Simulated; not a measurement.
# Ti2CS2 MXene monolayer in a perpendicular field, part 3 of 4

Aim: how the Ti2CS2 MXene monolayer screens a field along its normal, and what the field does to its bands. A positive field points along +c.

Plane-wave DFT, LDA, built-in PAW (the session's first sound run).

So far. Step 7 (Single point, field 0.2 V/Å): The dipole is 0.0701 e·Å. Step 8 (Atoms held, field 0.3 V/Å): The dipole is 0.105 e·Å.

## (9) Response, atoms held

This step: plane-wave DFT, LDA, built-in PAW; response to a field along the normal, atoms held.

The dipoles give the slope, and the difference of two potentials shows where the field is screened.

Numbers from this step:

```
equivalent conductor thickness p/(ε₀AE) : 7.497 Å
distance between the outer atoms        : 5.461 Å
```

Dipole of the cell against applied field:

| applied field (V/Å) | dipole of the cell (e·Å) |
| --- | --- |
| -0.050 | -0.0175 |
| 0.000 | 3.5e-7 |
| 0.050 | 0.0175 |
| 0.100 | 0.0350 |
| 0.200 | 0.0701 |
| 0.300 | 0.105 |

Local field over the applied field, running mean. From the potentials at -0.05 and 0.05 V/Å; running mean over 2.5 Å. Table of local field over applied field by z:

| z (Å) | local field over applied field |
| --- | --- |
| 4.11 | 1.000 |
| 4.55 | 0.999 |
| 4.99 | 0.998 |
| 5.28 | 0.995 |
| 5.72 | 0.986 |
| 6.16 | 0.963 |
| 6.60 | 0.911 |
| 7.04 | 0.812 |
| 7.33 | 0.720 |
| 7.77 | 0.566 |
| 8.21 | 0.406 |
| 8.65 | 0.250 |
| 9.09 | 0.128 |
| 9.53 | 0.0577 |
| 9.82 | 0.0361 |
| 10.26 | 0.0214 |
| 10.70 | 0.0182 |
| 11.14 | 0.0249 |
| 11.58 | 0.0295 |
| 11.88 | 0.0295 |
| 12.32 | 0.0249 |
| 12.76 | 0.0182 |
| 13.20 | 0.0214 |
| 13.64 | 0.0361 |
| 13.93 | 0.0577 |
| 14.37 | 0.128 |
| 14.81 | 0.250 |
| 15.25 | 0.406 |
| 15.69 | 0.566 |
| 16.13 | 0.720 |
| 16.42 | 0.812 |
| 16.86 | 0.911 |
| 17.30 | 0.963 |
| 17.74 | 0.986 |
| 18.18 | 0.995 |
| 18.48 | 0.998 |
| 18.92 | 0.999 |
| 19.36 | 1.000 |

Electrons, planar mean, per unit field. The induced electron density by z:

z (Å), induced electron density (e/Å³ per V/Å) and a bar from the least value:
```
      4.5    0.00000 ###############
      5.0    0.00001 ###############
      5.5    0.00003 ###############
      6.0    0.00011 ###############
      6.5    0.00036 ################
      7.0    0.00101 ###################
      7.5    0.00237 #########################
      8.0    0.00373 ##############################
      8.5    0.00229 ########################
      9.0    0.00072 ##################
      9.5    0.00071 ##################
     10.0   -0.00067 ############
     10.5   -0.00003 ###############
     11.0    0.00019 ################
     11.5   -0.00002 ###############
     12.0    0.00001 ###############
     12.5   -0.00018 ##############
     13.0    0.00011 ###############
     13.5    0.00060 #################
     14.0   -0.00079 ############
     14.5   -0.00067 ############
     15.0   -0.00251 #####
     15.5   -0.00369 
     16.0   -0.00225 ######
     16.5   -0.00094 ###########
     17.0   -0.00033 ##############
     17.5   -0.00010 ###############
     18.0   -0.00003 ###############
     18.5   -0.00001 ###############
     19.0    0.00000 ###############
```

By hand: between -0.05 and 0.05 V/Å the dipole changes by 0.03503 e·Å, a slope of 0.3503 e·Å²/V. A perfect conductor of thickness t has p = ε₀AEt, so t = 180.95 × 0.3503 / 8.455 = 7.50 Å (e/ε₀ = 180.95 V·Å, A in Å²).

The induced dipole is that of a conductor 7.50 Å thick.

## (10) Relaxing in the field, field 0.1 V/Å

This step: plane-wave DFT, LDA, built-in PAW.

Now the atoms may follow the field. A weak field makes forces of meV/Å to tens of meV/Å, so the force tolerance is set well below the usual one.

Contents of input.yaml:

```yaml
crystal:
  lattice:
    - [3.124587889, 0.0, 0.0]
    - [-1.5622939445, 2.7059724882, 0.0]
    - [0.0, 0.0, 23.4612001601]
  atoms:
    - { symbol: S, position: [0.3333333333, 0.6666666667, 0.3836120888] }
    - { symbol: Ti, position: [0.6666666667, 0.3333333333, 0.4490961531] }
    - { symbol: C, position: [0.0, 0.0, 0.5] }
    - { symbol: Ti, position: [0.3333333333, 0.6666666667, 0.5509038469] }
    - { symbol: S, position: [0.6666666667, 0.3333333333, 0.6163879112] }
kpoints:
  mp_grid: { grid: [12, 12, 1] }
hamiltonian:
  xc: lda
scf:
  occupations: { method: fermi_dirac, width: 0.02585 }
  convergence: { dr2_threshold: 1.0e-10 }
efield:
  axis: 3
  dipole_correction: true
  ramp_position: 0.97
  ramp_width: 0.06
  amplitude: 0.1
relax:
  f_tol: 0.001
  max_steps: 60
output:
  write_potential: true
  write_density: true
  volumetric_format: npy
```

On the command line:

```
dft run input.yaml --threads 4 --pin off --max-ram 6144MiB --backend cpu --events-out ev --progress --plain --runs-dir out
```

Numbers of over 12 decimals in the logs are rounded to 6 here.

The log of the run:

```text
[...]
Crystal: 5 atoms, lattice volume = 198.366 Å³
Basis set: ecut = 420 eV, 3859 PW (Γ)
Bands: 25, of which v1, the nominal top of the filled ones, is band 20 counted from 1 (19 counted from 0)
Symmetry: 6 space group operations
k-points: 19 of 144 (time reversal used)
[...]
SCF iter   1: F=—  HF=-6892.145441 eV  |F-HF|=—  |Δ(HF+E_count)|=         —  Δρ=6.71e-2  dr2=1.98e1  ethr=3.10e-3  p=0.036 e·Å  D=3.30e-2 V/Å  ΔV_dip=-0.77 eV  dr2_dipole=1.08e-5  V_vac-E_F(+/−)=9.62/8.27 eV  ⟨swp⟩=8.5  Hψ=2727  notcnv=0
[...]
SCF iter  14: F=-6888.287803 eV  HF=-6888.287803 eV  |F-HF|=1.46e-11  |Δ(HF+E_count)|=  5.46e-12  Δρ=1.01e-7  dr2=6.48e-11  ethr=1.00e-12  p=0.035 e·Å  D=3.20e-2 V/Å  ΔV_dip=-0.75 eV  dr2_dipole=4.04e-13  V_vac-E_F(+/−)=6.98/5.61 eV  ⟨swp⟩=8.2  Hψ=2670  notcnv=0
SCF 1 converged in 14 iterations: F = -6888.287803 eV  dr2 = 6.48e-11
[...]
relax step   1: F+E_penalty+E_count = -6888.28780273 eV  Δ(F+E_penalty+E_count) = +0.000e0 eV  max|allowed force component| = 2.846e-2 eV/Å  Δτ_max = 0.0000 Å  (14 SCF iters, accepted)
[...]
SCF iter   8: F=-6888.287835 eV  HF=-6888.287835 eV  |F-HF|=3.82e-11  |Δ(HF+E_count)|=  2.18e-11  Δρ=7.07e-8  dr2=1.12e-11  ethr=1.00e-12  p=0.035 e·Å  D=3.20e-2 V/Å  ΔV_dip=-0.75 eV  dr2_dipole=1.11e-12  V_vac-E_F(+/−)=6.98/5.61 eV  ⟨swp⟩=7.6  Hψ=2530  notcnv=0
SCF 2 converged in 8 iterations: F = -6888.287835 eV  dr2 = 1.12e-11
relax step   2: F+E_penalty+E_count = -6888.28783505 eV  Δ(F+E_penalty+E_count) = -3.231e-5 eV  max|allowed force component| = 1.107e-2 eV/Å  Δτ_max = 0.0013 Å  (8 SCF iters, accepted)
SCF iter   1: F=—  HF=-6888.287895 eV  |F-HF|=—  |Δ(HF+E_count)|=         —  Δρ=4.54e-5  dr2=8.66e-6  ethr=4.10e-8  p=0.035 e·Å  D=3.20e-2 V/Å  ΔV_dip=-0.75 eV  dr2_dipole=7.97e-8  V_vac-E_F(+/−)=6.98/5.61 eV  ⟨swp⟩=2.1  Hψ=1018  notcnv=0  defer=11
[...]
SCF iter   7: F=-6888.287838 eV  HF=-6888.287838 eV  |F-HF|=0.00e0  |Δ(HF+E_count)|=  4.27e-11  Δρ=1.33e-7  dr2=2.23e-11  ethr=1.00e-12  p=0.035 e·Å  D=3.21e-2 V/Å  ΔV_dip=-0.75 eV  dr2_dipole=1.01e-12  V_vac-E_F(+/−)=6.98/5.61 eV  ⟨swp⟩=7.8  Hψ=2619  notcnv=0
SCF 3 converged in 7 iterations: F = -6888.287838 eV  dr2 = 2.23e-11
relax step   3: F+E_penalty+E_count = -6888.28783786 eV  Δ(F+E_penalty+E_count) = -2.815e-6 eV  max|allowed force component| = 5.027e-3 eV/Å  Δτ_max = 0.0006 Å  (7 SCF iters, accepted)
SCF iter   1: F=—  HF=-6888.287893 eV  |F-HF|=—  |Δ(HF+E_count)|=         —  Δρ=2.09e-5  dr2=2.41e-6  ethr=7.12e-8  p=0.035 e·Å  D=3.21e-2 V/Å  ΔV_dip=-0.75 eV  dr2_dipole=1.32e-10  V_vac-E_F(+/−)=6.98/5.61 eV  ⟨swp⟩=2.1  Hψ=880  notcnv=0  defer=11
[...]
SCF iter   7: F=-6888.287839 eV  HF=-6888.287839 eV  |F-HF|=2.64e-11  |Δ(HF+E_count)|=  6.37e-12  Δρ=5.48e-8  dr2=7.28e-12  ethr=1.00e-12  p=0.035 e·Å  D=3.21e-2 V/Å  ΔV_dip=-0.75 eV  dr2_dipole=2.62e-13  V_vac-E_F(+/−)=6.98/5.61 eV  ⟨swp⟩=7.5  Hψ=2521  notcnv=0
SCF 4 converged in 7 iterations: F = -6888.287839 eV  dr2 = 7.28e-12
relax step   4: F+E_penalty+E_count = -6888.28783859 eV  Δ(F+E_penalty+E_count) = -7.261e-7 eV  max|allowed force component| = 8.034e-4 eV/Å  Δτ_max = 0.0002 Å  (7 SCF iters, accepted)
[...]
the band table was solved once a step of the walk had ended and its energy, with any forces and stress, was formed, with the checks that follow a solve (2793 applications of the Hamiltonian). They found nothing against the state; the energy, forces and stress were not computed again (output.eigenvalues in the input reference)
[...]
SCF converged after 7 iterations
Free energy (F): -6888.287839 eV
[...]
Internal energy: -6888.286465 eV  (E = F + TS)
E sigma→0 (E₀):  -6888.287152 eV
Entropy (-TS):   -0.001374 eV (-0.275 meV/atom)
Fermi energy:    -0.339273 eV
Dipole field:    D = 0.032099 V/Å  (p = 0.035188 e·Å, saw-weighted, corrected)
Work function:   not extracted (applied field tilts the vacuum); planar V_es + V_field profile in the machine report
[...]
--- Forces (eV/Å), atoms counted from 1 ---
  atom   1  S      0.00000000    -0.00000000    -0.00077328
  atom   2  Ti    -0.00000000     0.00000000     0.00080371
  atom   3  C      0.00000000    -0.00000000    -0.00044447
  atom   4  Ti     0.00000000    -0.00000000    -0.00005513
  atom   5  S      0.00000000     0.00000000     0.00047065
  max |Σ_I F_I| component: 1.47e-6 eV/Å
--- Band table (eV; the first three rows and the last of 19) ---
  k-point 0: bands = [... 16 lower, -1.0135, -1.0135, 0.5439, 0.5439, 0.6764, 1.0290, 1.0290, 1.8368, ... 1 higher]
  k-point 1: bands = [... 16 lower, -1.0268, -0.8032, -0.1709, 0.0951, 0.5627, 1.2943, 1.3224, 1.8895, ... 1 higher]
  k-point 2: bands = [... 16 lower, -1.4785, -1.1270, -0.8404, -0.3822, 0.2318, 1.3977, 1.5020, 2.0901, ... 1 higher]
  k-point 18: bands = [... 16 lower, -3.2006, -2.5992, -2.4581, -2.4371, 1.6523, 1.9273, 1.9276, 2.6912, ... 1 higher]
--- Relaxed structure (4 steps of the walk, 4 accepted, 0 SCFs on fresh bases) ---
  F+E_penalty+E_count = -6888.28783859 eV   max|allowed force component| = 8.034e-4 eV/Å
  atoms:
    - { symbol: S, position: [0.333333, 0.666667, 0.383660] }
    - { symbol: Ti, position: [0.666667, 0.333333, 0.449106] }
    - { symbol: C, position: [0, 0, 0.499980] }
    - { symbol: Ti, position: [0.333333, 0.666667, 0.550932] }
    - { symbol: S, position: [0.666667, 0.333333, 0.616321] }
```

It took 6 s on 4 threads of Intel Xeon Platinum 8488C (Sapphire Rapids), shared host; peak memory 0.52 GiB; 22 s of CPU time.

No atom moved by 0.005 Å in the relaxation.

Numbers from this step:

```yaml
energy_at_zero_smearing: -6888.2872 eV
dipole_along_the_normal: 0.03519 e·Å
```

The relaxation took 4 steps and lowered the energy by 3.6e-5 eV; the largest force on the free atoms ends at 8.0e-4 eV/Å.

The dipole is 0.0352 e·Å.

## (11) Field on, atoms free, field -0.1 V/Å

The opposite sign, again from the field-free geometry; the difference of the two cancels what relaxes without a field.

input.yaml: that of step 10 with these lines changed.

```diff
@@ -23,3 +23,3 @@
   ramp_width: 0.06
-  amplitude: 0.1
+  amplitude: -0.1
 relax:
```

The log of the run:

```text
[...]
Crystal: 5 atoms, lattice volume = 198.366 Å³
Basis set: ecut = 420 eV, 3859 PW (Γ)
Bands: 25, of which v1, the nominal top of the filled ones, is band 20 counted from 1 (19 counted from 0)
Symmetry: 6 space group operations
k-points: 19 of 144 (time reversal used)
[...]
--- Relaxed structure (4 steps of the walk, 4 accepted, 0 SCFs on fresh bases) ---
  F+E_penalty+E_count = -6888.28783859 eV   max|allowed force component| = 7.985e-4 eV/Å
  atoms:
    - { symbol: S, position: [0.333333, 0.666667, 0.383679] }
    - { symbol: Ti, position: [0.666667, 0.333333, 0.449068] }
    - { symbol: C, position: [0, 0, 0.500020] }
    - { symbol: Ti, position: [0.333333, 0.666667, 0.550894] }
    - { symbol: S, position: [0.666667, 0.333333, 0.616340] }
[key lines of the parts left out:]
SCF converged after 7 iterations
Free energy (F): -6888.287839 eV
Fermi energy:    -0.339273 eV
Dipole field:    D = -0.032099 V/Å  (p = -0.035188 e·Å, saw-weighted, corrected)
```

Elapsed: 6 s, on 4 threads; peak memory 0.53 GiB; 22 s of CPU time.

Hardly anything moved in the relaxation; the energy changed by under 0.2 meV an atom.

This step gave:

| Quantity | Value |
| --- | --- |
| dipole along the normal | -0.03519 e·Å |

The relaxation took 4 steps and lowered the energy by 3.6e-5 eV; the largest force on the free atoms ends at 8.0e-4 eV/Å.

The dipole is -0.0352 e·Å.

## (12) Response, atoms relaxed

This step: plane-wave DFT, LDA, built-in PAW; response to a field along the normal, atoms relaxed.

The same analysis on the two relaxed runs holds the ionic part too; their mesh is coarser, so small differences from the held value can come from that.

Numbers from this step:

```yaml
equivalent_conductor_thickness_p_eps_0ae: 7.531 Å
distance_between_the_outer_atoms: 5.459 Å
```

Table of dipole of the cell by applied field:

| applied field (V/Å) | dipole of the cell (e·Å) |
| --- | --- |
| -0.1000 | -0.0352 |
| 0.1000 | 0.0352 |

Local field over the applied field, running mean. From the potentials at -0.1 and 0.1 V/Å; running mean over 2.5 Å. Local field over applied field against z:

z (Å), local field over applied field and a bar from the least value:
```
      4.5      0.999 ##############################
      5.0      0.997 ##############################
      5.5      0.991 ##############################
      6.0      0.973 #############################
      6.5      0.922 ############################
      7.0      0.808 ########################
      7.5      0.655 ####################
      8.0      0.493 ###############
      8.5      0.338 ###########
      9.0      0.168 ######
      9.5      0.056 ##
     10.0     -0.021 
     10.5      0.005 #
     11.0      0.029 #
     11.5      0.016 #
     12.0      0.017 #
     12.5      0.030 #
     13.0      0.001 #
     13.5     -0.018 
     14.0      0.063 ##
     14.5      0.180 ######
     15.0      0.351 ###########
     15.5      0.505 ###############
     16.0      0.667 ####################
     16.5      0.819 #########################
     17.0      0.928 ############################
     17.5      0.975 #############################
     18.0      0.992 ##############################
     18.5      0.998 ##############################
     19.0      0.999 ##############################
```

Electrons, planar mean, per unit field. Table of induced electron density by z:

| z (Å) | induced electron density (e/Å³ per V/Å) |
| --- | --- |
| 4.5 | 3.0e-6 |
| 5.0 | 9.3e-6 |
| 5.5 | 3.4e-5 |
| 6.0 | 1.1e-4 |
| 6.5 | 3.6e-4 |
| 7.0 | 0.00105 |
| 7.5 | 0.00256 |
| 8.0 | 0.00449 |
| 8.5 | 0.00310 |
| 9.0 | 2.2e-4 |
| 9.5 | -0.00127 |
| 10.0 | -0.00961 |
| 10.5 | -8.4e-4 |
| 11.0 | 0.0112 |
| 11.5 | 0.00238 |
| 12.0 | -0.00285 |
| 12.5 | -0.0109 |
| 13.0 | 0.00220 |
| 13.5 | 0.00905 |
| 14.0 | 9.9e-4 |
| 14.5 | -2.1e-4 |
| 15.0 | -0.00340 |
| 15.5 | -0.00438 |
| 16.0 | -0.00241 |
| 16.5 | -9.8e-4 |
| 17.0 | -3.3e-4 |
| 17.5 | -1.0e-4 |
| 18.0 | -3.1e-5 |
| 18.5 | -8.5e-6 |
| 19.0 | -2.4e-6 |

The induced dipole is that of a conductor 7.53 Å thick.

(Continued in part 4 of 4.)

[Logs are printed without paths, hosts, clocks, repeated set-up lines and the standing remarks that a program may print on its own settings, such as how far it seeks lower states.]

[Hosts, paths, dates, database ids (printed as entryN), source tags and the programs' standing remarks are cut or masked in the printed files.]

[Maps of the electrostatic potential energy from the program leave out the sawtooth potential of an applied field or a dipole correction, so their vacuum need not be flat; planar profiles and work functions include it.]
